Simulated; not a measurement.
# GeSe2 monolayer (2H): modes against uniaxial strain along a, the zigzag direction, with the width clamped, part 3 of 3

Wanted: the shifts of the zone-centre modes of GeSe2 monolayer (2H) with strain.

DFT PBE, scalar-relativistic, plane waves, PAW; PAW set soft_1.

So far, highest optical mode at the zone centre (no LO-TO term) (cm⁻¹): step 4 (modes at rest) 181; step 6 (strain 5 %) 185.

## (8) Zone-centre modes of the member: uniaxial strain of -3 % along a, the zigzag direction, with the width clamped

The zone-centre modes follow for uniaxial strain of -3 % along a, the zigzag direction, with the width clamped.

input.yaml

```yaml
crystal:
  lattice:
    - [3.4281089122, 0.0, 0.0]
    - [-1.7140544561, 3.0606488711, 0.0]
    - [0.0, 0.0, 30.46]
  atoms:
    - { symbol: Ge, position: [0.3343111568, 0.6686223135, 0.3282994091] }
    - { symbol: Se, position: [0.6661777549, 0.3323555099, 0.3840947578] }
    - { symbol: Se, position: [0.6661777549, 0.3323555099, 0.2725040604] }
  periodic: [true, true, false]
kpoints:
  mp_grid: { grid: [15, 15, 1] }
hamiltonian:
  xc: pbe
  pseudopotentials: { kind: paw, paw: { folder: soft_1 } }
scf:
  occupations: { method: methfessel_paxton, width: 0.2 }
output:
  eigenvalues: true
phonons:
  method: dfpt
```

Run with:

```
$ dft run input.yaml --threads 4 --pin off --max-ram 16384MiB --backend cpu --events-out ev --progress --plain --runs-dir out
```

Numbers of over 12 decimals in the logs are rounded to 6 here.

What it wrote:

```text
[...]
Crystal: 3 atoms, lattice volume = 319.594 Å³
Basis set: ecut = 420 eV, 6187 PW (Γ), exchange–correlation on 48×48×432 points (8 copies of the dense FFT grid, shifted against one another)
Bands: 28, of which v1, the nominal top of the filled ones, is band 23 counted from 1 (22 counted from 0)
Symmetry: 4 space group operations
[...]
k-point 63: bands = [... 19 lower, -9.6212, -9.2099, -7.2212, -6.2488, -5.0487, -2.6004, -0.7709, -0.3578, ... 1 higher]
  ° read free of the cell's end (the report's vacuum.weakly_bound_levels)
[...]
ASR residual: 6.600e-5 → 0.000e0 eV/Å²; symmetrization residual: 1.756e-5 eV/Å²
[...]
ASR residual per site (eV/Å²): 2.42e-5 6.60e-5 5.22e-5
  Γ frequencies (cm⁻¹): -76.44 -72.03 0.00 0.00 0.00 132.44 140.01 164.34 171.64
[...]
[key lines of the parts left out:]
SCF converged after 11 iterations
Free energy (F): -15232.654754 eV
Fermi energy:    -5.499686 eV
```

It took 2.5 min on 4 threads of Arm Neoverse V1, shared host; peak memory 2.1 GiB.

This step gave:

* sum-rule residual before enforcement: 6.60e-5 eV/Å²
* highest optical mode at the zone centre (no LO-TO term): 171.6 cm⁻¹
* lowest optical zone-centre mode: -76.44 cm⁻¹

Patterns of degenerate modes are one choice out of their space. Modes at Γ, with each element's share of the kinetic energy (negative means imaginary):

| mode | frequency (cm⁻¹) | symmetry | Ge % | Se % |
| --- | --- | --- | --- | --- |
| 1 | -76.4 | B1 | 0 | 100 |
| 2 | -72.0 | A2 | 0 | 100 |
| 3 | 0.0 | acoustic | 32 | 68 |
| 4 | 0.0 | acoustic | 31 | 69 |
| 5 | 0.0 | acoustic | 32 | 68 |
| 6 | 132.4 | A1 | 68 | 32 |
| 7 | 140.0 | B2 | 68 | 32 |
| 8 | 164.3 | B1 | 68 | 32 |
| 9 | 171.6 | A1 | 0 | 100 |

Displacements in mode 1 (-76.4 cm⁻¹), the largest set to 1:
```
Ge1  0.00  0.00  0.01
Se2  0.00 -1.00 -0.01
Se3  0.00  1.00 -0.01
```

Displacements in mode 9 (171.6 cm⁻¹), the largest set to 1:
```
Ge1  0.00 -0.05  0.00
Se2  0.00  0.02 -1.00
Se3  0.00  0.02  1.00
```

The lowest optical mode is imaginary, 76.4i cm⁻¹, so the energy falls along it, and the highest lies at 171.6 cm⁻¹.

For the highest optical mode at the zone centre (no LO-TO term), step 4 gave 181 cm⁻¹; this run, with strain -3 %, gives 172 cm⁻¹ (-5 %).

## (9) The series together

The members are set side by side, also those not shown above.

Energies are extrapolated to zero smearing, and E0 is that at rest; imaginary frequencies occur in the series; the cell is clamped and the atoms are relaxed; all runs use 15×15×1 k points and Methfessel-Paxton smearing of 0.2 eV. State of the crystal along the series:

| strain (%) | E - E0 (meV/atom) |
| --- | --- |
| -3 | 7.042 |
| -2 | 3.133 |
| -1 | 0.7934 |
| 0 | 0 |
| 1 | 0.6871 |
| 2 | 2.745 |
| 3 | 6.073 |
| 4 | 10.6 |
| 5 | 16.25 |

Optical modes are counted from below at rest and tracked from member to member by their patterns, and modes that stay within 0.3 cm⁻¹ of each other stand once; labels, where given, are those at rest, then, where named, those of the strained cell; imaginary frequencies occur in the series; the cell is clamped and the atoms are relaxed; all runs use 15×15×1 k points and Methfessel-Paxton smearing of 0.2 eV. Optical modes along the series:

| strain (%) | optical mode 1 E'' to A2 single part (cm⁻¹) | optical mode 2 E'' single part (cm⁻¹) | optical mode 3 E' single part (cm⁻¹) | optical mode 4 E' to A1 single part (cm⁻¹) | optical mode 5 A2'' (cm⁻¹) | optical mode 6 A1' to A1 (cm⁻¹) |
| --- | --- | --- | --- | --- | --- | --- |
| -3 | -72.03 | -76.44 | 140 | 132.4 | 164.3 | 171.6 |
| -2 | -78.1 | -80.89 | 138.3 | 133.2 | 168.1 | 176.9 |
| -1 | -83.31 | -84.59 | 135.5 | 132.8 | 170.7 | 179.3 |
| 0 | -87.9 | -87.9 | 132.1 | 132.1 | 172.1 | 181.1 |
| 1 | -92.11 | -91 | 128.1 | 131.1 | 172.8 | 182.7 |
| 2 | -96.06 | -94.02 | 123.8 | 129.9 | 172.8 | 184.3 |
| 3 | -99.74 | -96.98 | 119 | 128.6 | 172.1 | 185.7 |
| 4 | -103 | -99.87 | 114.1 | 127.3 | 170.9 | 186.2 |
| 5 | -106 | -102.4 | 108.9 | 126.2 | 169.6 | 185.3 |

Value and slope at zero strain of a cubic (a lower polynomial where under five rows exist) through the rows within 2 % of rest. Slopes at rest:

| mode | frequency (cm⁻¹) | shift per percent of strain (cm⁻¹) |
| --- | --- | --- |
| optical mode 3 E' single part | 132.1 | -3.7 |
| optical mode 4 E' to A1 single part | 132.1 | -0.89 |
| optical mode 5 A2'' | 172.1 | 1.05 |
| optical mode 6 A1' to A1 | 181.1 | 1.62 |

## (10) Outcome

```
members                                                          : 9
highest optical mode at the zone centre (no LO-TO term), at rest : 181.1 cm⁻¹
optical mode 3 E' single part, shift per percent                 : -3.70 cm⁻¹
optical mode 4 E' to A1 single part, shift per percent           : -0.89 cm⁻¹
optical mode 5 A2'', shift per percent                           : 1.05 cm⁻¹
optical mode 6 A1' to A1, shift per percent                      : 1.62 cm⁻¹
```

What this shows: The strain lowers the symmetry: the level at 132.1 cm⁻¹ splits, into 108.9 and 126.2 cm⁻¹ at +5 %. Within 2 % of rest optical mode 4 E' to A1 single part, optical mode 5 A2'' and optical mode 6 A1' to A1 bend away from a straight line, so a single slope holds only near rest. The fastest shift in the table of slopes is -3.7 cm⁻¹ for each percent (optical mode 3 E' single part). The width is clamped, so the contraction across the strain that a free sheet shows is left out. A mode is imaginary at strain (%) -3, -2, -1, 0, 1, 2, 3, 4 and 5, where this structure is not a minimum. These are harmonic frequencies at zero temperature: anharmonic shifts, linewidths and thermal expansion are left out. With no gap, or one that is small against the smearing, the frequencies hang on the k mesh and the smearing, most of all near Kohn anomalies. A semilocal functional can close a gap that the real compound would have, so the metallic treatment may be an artefact of the level. The starting cell was built on a prototype and not taken from a measurement. Only the zone centre was solved, so an instability at another wavevector cannot show here.

[Logs are printed without paths, hosts, clocks, repeated set-up lines and the standing remarks that a program may print on its own settings, such as how far it seeks lower states.]

[Hosts, paths, dates, database ids (printed as entryN), source tags and the programs' standing remarks are cut or masked in the printed files.]
